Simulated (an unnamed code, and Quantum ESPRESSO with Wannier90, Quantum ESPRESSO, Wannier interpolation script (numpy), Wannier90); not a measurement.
# free-standing triangular Ni monolayer, spacing 2.976 A in the unnamed code and in Quantum ESPRESSO with Wannier90

The same cell of free-standing triangular Ni monolayer, spacing 2.976 A goes through two programs. Which numbers are robust?

Main program and level: unnamed code, and Quantum ESPRESSO with Wannier90; PBE, plane waves, spinors with spin–orbit coupling; Wannier interpolation.

**1. Starting point**

The cell holds 1 atom: 1 Ni. Its edges and angles: a = 2.976 Å, b = 2.976 Å, c = 14.000 Å, α = 90.0°, β = 90.0°, γ = 120.0°. model lattice. Vacuum lies along c.

 

**2. The state with spin–orbit coupling, the unnamed code**

Anomalous and spin Hall currents need spin–orbit coupling here, so the states are spinors from the start. The run fixes the density and the energy scale for the windows of the Wannier step. With the coupling on, the direction of the moments lowers the symmetry and decides which components may be finite. A path through the zone is solved too, as a test for the model.

Starting order: parallel moments, majority spin along (0.00, 0.00, 1.00).

Contents of input.yaml:

```yaml
crystal:
  lattice:
    - [2.976, 0.0, 0.0]
    - [-1.488, 2.577292, 0.0]
    - [0.0, 0.0, 14.0]
  atoms:
    - { symbol: Ni, position: [0.0, 0.0, 0.5], spin: 1.0, spin_axis: [0.0, 0.0, 1.0] }
kpoints:
  mp_grid: { grid: [8, 8, 1] }
  band_path:
    path:
      - [0.0, 0.0, 0.0]
      - [0.499999971, 3.86e-08, 0.0]
      - [0.333333314, 0.3333333913, 0.0]
      - [0.0, 0.0, 0.0]
    npoints: 15
scf:
  occupations: { method: fermi_dirac, width: 0.05 }
  n_extra_bands: 10
  max_iter: 120
hamiltonian:
  xc: pbe
  pseudopotentials: { kind: nc_fr }
magnetization:
  noncollinear: true
  spin_orbit: true
basis:
  ecutwfc: 1070.0
output:
  write_bands: true
  eigenvalues: true
checkpoint:
  write: ck
```

The run is started by

```console
$ dft run input.yaml --threads 2 --pin off --max-ram 6144MiB --backend cpu --events-out ev --progress --plain --runs-dir out
```

Numbers of over 12 decimals in the logs are rounded to 6 here.

Output:

```text
Warning: basis.ecutwfc = 1070 eV is below the records' recommended 1333.357926 eV, and the density's cutoff is lower with it unless basis.ecutrho_ratio is high enough to keep the records' density cutoff: compare with a run at a higher cutoff
scf.n_extra_bands = 10 over 18 filled bands (N_el = 18.0): the run solves 28 bands
Engine: dft, aarch64-unknown-linux-gnu
Pseudopotentials: kind: nc_fr
[...]
k-point 0: bands = [... 14 lower, -3.7357, -3.1619, -3.1384, -2.9674, -2.3471, -2.2609, -0.8261, -0.8021, ... 6 higher]
  k-point 1: bands = [... 14 lower, -3.6856, -3.1567, -3.1061, -2.9150, -2.5263, -2.3162, -0.3727, -0.2826, ... 6 higher]
  k-point 2: bands = [... 14 lower, -3.5511, -3.2038, -2.9711, -2.8289, -2.6784, -2.3671, 0.8456, 0.9679, ... 6 higher]
  k-point 9: bands = [... 14 lower, -3.0007, -2.9274, -2.7908, -2.6917, 1.1804, 1.3824, 1.5162, 1.8012, ... 6 higher]
[key lines of the parts left out:]
SCF converged after 14 iterations
Magnetization: |M| = 1.0671 μB,  M = (-0.0000, -0.0000, +1.0671) μB
Free energy (F): -4562.725784 eV
Fermi energy:    -2.501695 eV
```

It took 44 s on 2 threads of Arm Neoverse V1, shared host; peak memory 0.88 GiB.

This step gave:

- Fermi energy: -2.502 eV
- magnetization: 1.067 μB

The run ends ferromagnetic, in the typed pattern.

The cutoff lies under the one recommended for these potentials, to save time; total energies need not be converged at it.

**3. The Wannier set**

The dense sums are done on a tight-binding model made from this coarse mesh. The frozen window covers the Fermi energy, where the model has to be best; the outer window reaches high to give the trial orbitals states to project on.

Trial orbitals: Ni 4s, Ni 4p and Ni 3d (18 spinor functions). The windows are counted from the Fermi energy of the run before: outer to 38.0 eV above it, frozen to 3.0 eV.

input.yaml, the sections that differ from step 2:

```yaml
kpoints:
  mp_grid: { grid: [8, 8, 1] }
checkpoint:
  read: ck
  post_process_only: true
output:
  wannier:
    kmesh: [5, 5, 1]
    projections:
      - { species: Ni, l: s, shell: 4 }
      - { species: Ni, l: p, shell: 4 }
      - { species: Ni, l: d, shell: 3 }
    seedname: w
    disentanglement: { window: [-6.48, 35.5], frozen_window: [-6.48, 0.5] }
# crystal, scf, hamiltonian, magnetization, basis: as in step 2
```

Output:

```text
[...]
Ni: the file doesn't list 4p, so it is added from the neutral free atom
[...]
Crystal: 1 atoms, lattice volume = 107.380 Å³
Basis set: ecut = 1070 eV, 8433 PW (Γ)
Bands: 28, of which v1, the nominal top of the filled ones, is band 18 counted from 1 (17 counted from 0)
Symmetry: 12 space group operations + 12 with time reversal
[...]
k-points: 10 of 64 (time reversal used)
[...]
--- Band table (eV; the first three rows and the last of 10) ---
  k-point 0: bands = [... 14 lower, -3.7357, -3.1619, -3.1384, -2.9674, -2.3471, -2.2609, -0.8261, -0.8021, ... 6 higher]
  k-point 1: bands = [... 14 lower, -3.6856, -3.1567, -3.1061, -2.9150, -2.5263, -2.3162, -0.3727, -0.2826, ... 6 higher]
  k-point 2: bands = [... 14 lower, -3.5511, -3.2038, -2.9711, -2.8289, -2.6784, -2.3671, 0.8456, 0.9679, ... 6 higher]
  k-point 9: bands = [... 14 lower, -3.0007, -2.9274, -2.7908, -2.6917, 1.1804, 1.3824, 1.5162, 1.8012, ... 6 higher]
[key lines of the parts left out:]
Magnetization: |M| = 1.0671 μB,  M = (-0.0000, +0.0000, +1.0671) μB
Free energy (F): -4562.725784 eV
Fermi energy:    -2.501695 eV
```

The job ended after 4.5 min (2 threads; peak memory 2 GiB).

The run wrote the overlaps, projections and energies for the next step.

**4. Interpolation on dense meshes**

The Berry curvature peaks sharply where spin–orbit coupling splits states near the Fermi energy, so the sum is repeated on finer meshes, and a temperature smooths the occupation step.

A script picks the subspace from the projections, lowers the spread by a short descent, and takes spin and orbital operators from the orthonormalised projections. Pairs of states closer than 0.02 eV are damped in the spin and orbital sums (the key broadening serves the optics alone). Meshes are rounded to multiples of the Wannier mesh, and the results are averaged over the point group, which imposes its zeros and equalities. The tops of the windows are set anew from the energies on the Wannier mesh. The cell holds 14.0 Å along the normal, vacuum included. Logs give S/cm of that cell; tables and results give the sheet's conductance, and components with a current or field along the normal have no meaning. The axis is that of the majority spin, which the programs print as a positive magnetization.

Contents of berry.in:

```
seed = w
model = projections
fermi_energy = -2.50169
temperature = 200
threads = 2
electrons = 10
moments = 0.000 0.000 1.028
meshes = 65 65 1  135 135 1  205 205 1
reduce_mesh = true
outer_window = -6.48 34.87
frozen_window = -6.48 0.50
subspace_iterations = 15
spread_steps = 150
start = atomic
broadening = 0.1
plane = -0.5 -0.5 -0.0  1 0 0  0 1 0
plane_points = 61
node_window = 0.2
node_mesh = 14
tight_binding_limit = true
bands_file = bands.tsv
path = 0 0 0  0.49999997 3.86e-08 0  0.33333331 0.33333339 0  0 0 0
check_window = 1.5
```

The run is started by

```console
$ python berry.py berry.in
```

Output:

```text
Wannier interpolation of Berry-phase quantities

 bands 150, functions 18, k-points 25 (5 5 1), neighbours 8
 states in the outer window: 102 to 139; frozen: 10 to 14
 subspace: Omega_I = 12.6496 A^2 after 15 iterations; least singular value of the projections 1.93e-01; spread descent 46 steps; share on the trial orbitals 0.9611
 total spread 20.4506 A^2
   n      centre (A)                     spread (A^2)
   1   -0.0001    0.0000    6.9991     1.7944
   2    0.0000    0.0000    6.9992     1.8113
   3    0.0000    0.0000    7.0011     2.7470
   4    0.0000    0.0000    7.0010     2.7876
   5    0.0001    0.0000    7.0000     1.6540
   6    0.0000    0.0000    7.0000     1.6783
[...]
sums are averaged over 24 operations of the point group (12 with time reversal)
 Fermi level of the model for 10 electrons at 200 K: -2.4878 eV (+14 meV from the typed one)

 bands on the path within 1.5 eV of the Fermi level: miss against the run's own, r.m.s. 16.5 meV, largest 246 meV (733 levels)
 model ready after 4 s

 anomalous Hall conductivity at the Fermi level (S/cm)
   mesh            T = 0: yz          zx          xy    |  T: yz          zx          xy       seconds   points summed
   65   65    1          0.0         0.0       596.4  |         0.0         0.0       562.1       1.3      4225
  135  135    1          0.0         0.0       475.0  |         0.0         0.0       544.6       0.6      1875
  205  205    1          0.0         0.0       505.5  |         0.0         0.0       540.6       1.3      4025
 mesh 65 65 1: spin Hall z:xy x:yz y:zx     183.2       1.4       7.7; orbital     689.2     -72.2     -52.7; Nernst   0.000   0.000  -2.909
 mesh 135 135 1: spin Hall z:xy x:yz y:zx     174.3       1.3       8.0; orbital     696.4     -72.2     -69.5; Nernst   0.000   0.000  -2.924
 mesh 205 205 1: spin Hall z:xy x:yz y:zx     173.7       1.3       8.0; orbital     694.1     -72.2     -64.9; Nernst   0.000   0.000  -2.861
 without the off-diagonal position elements, mesh 135 135 1, at T:         0.0         0.0       547.6
 largest part removed by the averaging on the shifted mesh 65 65 1 (noise of model and mesh): ahc 0, shc 7, ohc 33

 at the Fermi level, T = 200 K: states below 10.000, density of states 4.112 /eV a cell
 anomalous Nernst conductivity yz zx xy (A/(m K)):     0.000     0.000    -2.861
 plasma energies xx yy zz (eV):    2.643    2.643    0.000
 spin moment of the model (muB):    0.000    0.000    0.979
 orbital moment about the atoms (muB):   0.0000   0.0000   0.1909
 spin Hall conductivity ((hbar/e) S/cm); rows current, columns field
   x         0.0        0.0        0.0
             0.0        0.0        1.3
             0.0       -8.0        0.0
   y         0.0        0.0       -1.3
             0.0        0.0        0.0
             8.0        0.0        0.0
   z         0.0      173.7        0.0
          -173.7        0.0        0.0
             0.0        0.0        0.0
 orbital (atom-centred) Hall conductivity ((hbar/e) S/cm); rows current, columns field
   x         0.0        0.0        0.0
             0.0        0.0      -72.2
             0.0       64.9        0.0
   y         0.0        0.0       72.2
             0.0        0.0        0.0
           -64.9        0.0        0.0
   z         0.0      694.1        0.0
          -694.1        0.0        0.0
             0.0        0.0        0.0
[...]
curvature map on 61 x 61 points: largest |Omega| x y z (A^2)        0.0        0.0      115.8

 touching points of neighbouring bands within 0.2 eV: 23 found (1 s; the search isn't exhaustive)
    k (fractional)              lower band  E-EF (eV)  Chern number
  -0.4813   0.0757   0.0000        9       0.028 line or unresolved
   0.0772  -0.4840   0.0000        9       0.027 line or unresolved
  -0.4825  -0.4256   0.0000        9       0.011 line or unresolved
  -0.4245  -0.4842   0.0000        9       0.011 line or unresolved
   0.2468  -0.3475   0.0000       11       0.069 line or unresolved
  -0.3471   0.2444   0.0000       11       0.069 line or unresolved
  -0.3476   0.0994   0.0000       11       0.070 line or unresolved
   0.0995  -0.3476   0.0000       11       0.070 line or unresolved
  -0.3440   0.3630   0.0000       11       0.083 line or unresolved
   0.3630  -0.3445   0.0000       11       0.083 line or unresolved
  -0.1555  -0.1866   0.0000       11       0.057 line or unresolved
  -0.1874  -0.1547   0.0000       11       0.057 line or unresolved
  -0.3995  -0.0676   0.0000        9       0.036 line or unresolved
  -0.0675  -0.3994   0.0000        9       0.036 line or unresolved
   0.4501  -0.0570   0.0000        9       0.045 line or unresolved
  -0.0575   0.4508   0.0000        9       0.044 line or unresolved
   0.4451   0.4575   0.0000        9       0.004 line or unresolved
  -0.0346   0.3599   0.0000       11       0.083 line or unresolved
   0.3599  -0.0345   0.0000       11       0.083 line or unresolved
  -0.0951  -0.2532   0.0000       11       0.071 line or unresolved
  -0.2549  -0.0937   0.0000       11       0.072 line or unresolved
  -0.4192   0.3834   0.0000        9       0.059 line or unresolved
   0.3831  -0.4181   0.0000        9       0.060 line or unresolved

 done after 9 s
```

It took 9.8 s on 2 threads; peak memory 0.38 GiB.

The model follows the run's bands within 1.5 eV of the Fermi energy to 16 meV r.m.s. and 246 meV at worst, inside the 50 and 400 meV that were set as limits.

On the meshes from coarse to fine the Hall conductance at 200 K reads 2.031, 1.968 and 1.954 e²/h. The last step changes it by under 1 %, so at the Fermi energy the sum has settled for this model.

On the meshes from coarse to fine the spin Hall component z:xy at 200 K reads 0.662, 0.630 and 0.628 (hbar/e) e²/h. The last step changes it by under 1 %, so at the Fermi energy the sum has settled for this model.

T = 200 K, mesh [205, 205, 1]. Table of anomalous Hall conductivity, xy by shift of the Fermi energy, zero at the neutral filling:

| shift of the Fermi energy (eV) | anomalous Hall conductivity, xy (e²/h) |
| --- | --- |
| -1.50 | -0.393 |
| -1.40 | -1.38 |
| -1.35 | -1.22 |
| -1.25 | -1.01 |
| -1.20 | -1.22 |
| -1.10 | -1.45 |
| -1.00 | -2.67 |
| -0.95 | -2.80 |
| -0.85 | -1.37 |
| -0.75 | -0.201 |
| -0.70 | -0.23 |
| -0.60 | -0.979 |
| -0.55 | -1.46 |
| -0.45 | -2.13 |
| -0.35 | -0.322 |
| -0.30 | 0.612 |
| -0.20 | 0.235 |
| -0.10 | 0.708 |
| -0.05 | 1.14 |
| 0.00 | 1.95 |
| 0.05 | 3.13 |
| 0.10 | 3.06 |
| 0.20 | 1.22 |
| 0.30 | 0.521 |
| 0.35 | 0.41 |
| 0.45 | 0.28 |
| 0.55 | 0.205 |
| 0.60 | 0.179 |
| 0.70 | 0.139 |
| 0.75 | 0.124 |
| 0.85 | 0.101 |
| 0.95 | 0.083 |
| 1.00 | 0.076 |
| 1.10 | 0.064 |
| 1.20 | 0.055 |
| 1.25 | 0.051 |
| 1.35 | 0.044 |
| 1.40 | 0.042 |
| 1.50 | 0.036 |

T = 200 K, mesh [205, 205, 1]. The spin Hall conductivity, z:xy by shift of the Fermi energy, zero at the neutral filling:

shift of the Fermi energy (eV), spin Hall conductivity, z:xy ((hbar/e) e²/h) and a bar from the least value:
```
    -1.50     -0.259 ###########
    -1.35      0.212 ####################
    -1.20      0.177 ####################
    -1.05     -0.168 #############
    -0.95     -0.856 
    -0.80     -0.062 ###############
    -0.65     -0.076 ###############
    -0.50      0.205 ####################
    -0.35     -0.006 ################
    -0.20      0.203 ####################
    -0.05      0.513 ##########################
     0.00      0.628 ############################
     0.05      0.707 ##############################
     0.20      0.554 ###########################
     0.35      0.228 #####################
     0.50      0.148 ###################
     0.65      0.108 ###################
     0.80      0.083 ##################
     0.95      0.067 ##################
     1.05      0.059 ##################
     1.20      0.049 #################
     1.35      0.042 #################
     1.50      0.036 #################
```

**5. SCF on spinors, Quantum ESPRESSO**

The second program starts from the same cell and the same pattern of moments (typed as fractions of the valence charge, somewhat larger).

Starting order: parallel moments, majority spin along (0.00, 0.00, 1.00).

Contents of scf.in:

```
&control
  calculation = 'scf', prefix = 'w', outdir = './tmp', pseudo_dir = './pseudo'
/
&system
  ibrav = 0, nat = 1, ntyp = 1
  ecutwfc = 83
  occupations = 'smearing', smearing = 'fd', degauss = 0.003675
  nbnd = 29
  noncolin = .true., lspinorb = .true.
  starting_magnetization(1) = 0.083, angle1(1) = 0.0000, angle2(1) = 0.0000
/
&electrons
  conv_thr = 1e-09, mixing_beta = 0.4, mixing_mode = 'plain', electron_maxstep = 100
/
CELL_PARAMETERS angstrom
 2.97600000 0.00000000 0.00000000
 -1.48800000 2.57729200 0.00000000
 0.00000000 0.00000000 14.00000000
ATOMIC_SPECIES
 Ni 1.0 Ni.upf
ATOMIC_POSITIONS crystal
 Ni 0.00000000 0.00000000 0.50000000
K_POINTS automatic
 8 8 1 0 0 0
```

The run is started by

```console
$ OMP_NUM_THREADS=1 mpirun -n 2 pw.x -nk 2 -in scf.in > scf.out
```

Output:

```text
[excerpt: banner, timings and solver notes left out]
Program PWSCF v.7.5 starts
     bravais-lattice index     =            0
     lattice parameter (alat)  =       5.6238  a.u.
     unit-cell volume          =     724.6381 (a.u.)^3
     number of atoms/cell      =            1
     number of atomic types    =            1
     number of electrons       =        18.00
     number of Kohn-Sham states=           29
[...]
Called by *egterg:
     Called by h_psi:
     General routines
     Parallel routines
=------------------------------------------------------------------------------=
   JOB DONE.
=------------------------------------------------------------------------------=
=------------------------------------------------------------------------------=
   JOB DONE.
=------------------------------------------------------------------------------=
[key lines of the parts left out:]
total magnetization       =     0.00     0.00     1.05 Bohr mag/cell
!    total energy              =    -335.35903979 Ry
the Fermi energy is    -2.4591 ev
convergence has been achieved in  18 iterations
```

Numbers from this step:

```yaml
fermi_energy: -2.459 eV
magnetization: 0, 0, 1.05 μB
absolute_magnetization: 1.09 μB
```

The run ends ferromagnetic, in the typed pattern.

**6. States on the Wannier mesh**

This interface needs every point of a uniform mesh, without symmetry, and many empty states for the outer window.

Contents of nscf.in:

```
&control
  calculation = 'nscf', prefix = 'w', outdir = './tmp', pseudo_dir = './pseudo', verbosity = 'low'
/
&system
  ibrav = 0, nat = 1, ntyp = 1
  ecutwfc = 83
  occupations = 'smearing', smearing = 'fd', degauss = 0.003675
  nbnd = 89
  noncolin = .true., lspinorb = .true.
  starting_magnetization(1) = 0.083, angle1(1) = 0.0000, angle2(1) = 0.0000
  nosym = .true., noinv = .true.
/
&electrons
  conv_thr = 1e-09, mixing_beta = 0.4, mixing_mode = 'plain', electron_maxstep = 100, diago_full_acc = .true.
/
CELL_PARAMETERS angstrom
 2.97600000 0.00000000 0.00000000
 -1.48800000 2.57729200 0.00000000
 0.00000000 0.00000000 14.00000000
ATOMIC_SPECIES
 Ni 1.0 Ni.upf
ATOMIC_POSITIONS crystal
 Ni 0.00000000 0.00000000 0.50000000
K_POINTS crystal
25
 0.0000000000 0.0000000000 0.0000000000 0.04000000
 0.0000000000 0.2000000000 0.0000000000 0.04000000
 0.0000000000 0.4000000000 0.0000000000 0.04000000
 ... (the rest of the uniform mesh)
```

The run is started by

```console
$ OMP_NUM_THREADS=1 mpirun -n 2 pw.x -nk 2 -in nscf.in > nscf.out
```

Output:

```text
[excerpt: banner, timings and solver notes left out]
[banner, memory and clock lines left out]
     bravais-lattice index     =            0
     lattice parameter (alat)  =       5.6238  a.u.
     unit-cell volume          =     724.6381 (a.u.)^3
     number of atoms/cell      =            1
     number of atomic types    =            1
     number of electrons       =        18.00
     number of Kohn-Sham states=           89
     kinetic-energy cutoff     =      83.0000  Ry
     charge density cutoff     =     332.0000  Ry
[...]
18.5662  18.5876  18.6632  18.6789  18.6842  18.7027  18.7142  18.7254
    19.6614  19.8009  21.2496  21.3531  21.5464  21.5473  22.1948  22.2139
    23.8035  23.8230  23.8588  23.8737  23.8885  23.8935  24.3203  24.3561
    24.5392  24.5690  25.0153  25.0913  27.2697  27.2887  27.3916  27.4104
    28.4991
     the Fermi energy is    -2.4467 ev
     (compare with:    -2.4591 eV, computed in scf)
     XML data file, pseudopotentials, collected wavefunctions
```

**7. Overlaps, projections and spin matrices**

Overlaps between neighbouring points give spreads and the position operator; the spin matrices serve the spin current.

Contents of pw2wan.in:

```
&inputpp
  outdir = './tmp', prefix = 'w', seedname = 'w'
  write_mmn = .true., write_amn = .true., write_spn = .true., spn_formatted = .true.
/
```

The run is started by

```console
$ OMP_NUM_THREADS=1 mpirun -n 2 pw2wannier90.x -in pw2wan.in > pw2wannier90.out
```

Output:

```text
[excerpt: banner, timings and solver notes left out]
[banner, memory and clock lines left out]
     Reading nscf_save data
     ./tmp/w.save/
     IMPORTANT: XC functional enforced from input :
     Exchange-correlation= PBE
                           (   1   4   3   4   0   0   0)
     Any further DFT definition will be discarded
     Please, verify this is what you really want
     Reading collected, re-writing distributed wavefunctions
      Spin CASE ( non-collinear )
  Wannier mode is: standalone
  -----------------
  *** Reading nnkp
  -----------------
[...]
0.000000    0.000000    2.352151  1  1  1    1.000000
[... cut ...]
  *** Compute  A projections
  Number of local k points =       25
  AMN calculated
  ---------------
  *** Compute  M
  ---------------
  Number of local k points =       25
  MMN calculated
  ------------------
  *** Compute  Spin
  ------------------
  Number of local k points =       25
  SPIN calculated
  *** Orbital terms are not computed
  *** SHC terms are not computed
  ----------------
  *** Write bands
  ----------------
  *** Plot info is not printed
  *** Parity info is not printed
  ------------
  *** Stop pp
  ------------
     Internal routines:
     Internal routines:
```

(Continued in part 2 of 2.)

[Logs and program files are shortened in this print: banners, set-up blocks, solver, clock and traceback lines can be left out without a mark of their own.]

[Logs are printed without paths, hosts, clocks, repeated set-up lines and the standing remarks that a program may print on its own settings, such as how far it seeks lower states.]

[Hosts, paths, dates, database ids (printed as entryN), source tags and the programs' standing remarks are cut or masked in the printed files.]

[Where a cell is said to come from a database of computed structures, the database is the Materials Project.]

[Lattice constants of own cells that a recipe calls measured were typed without a cited source.]
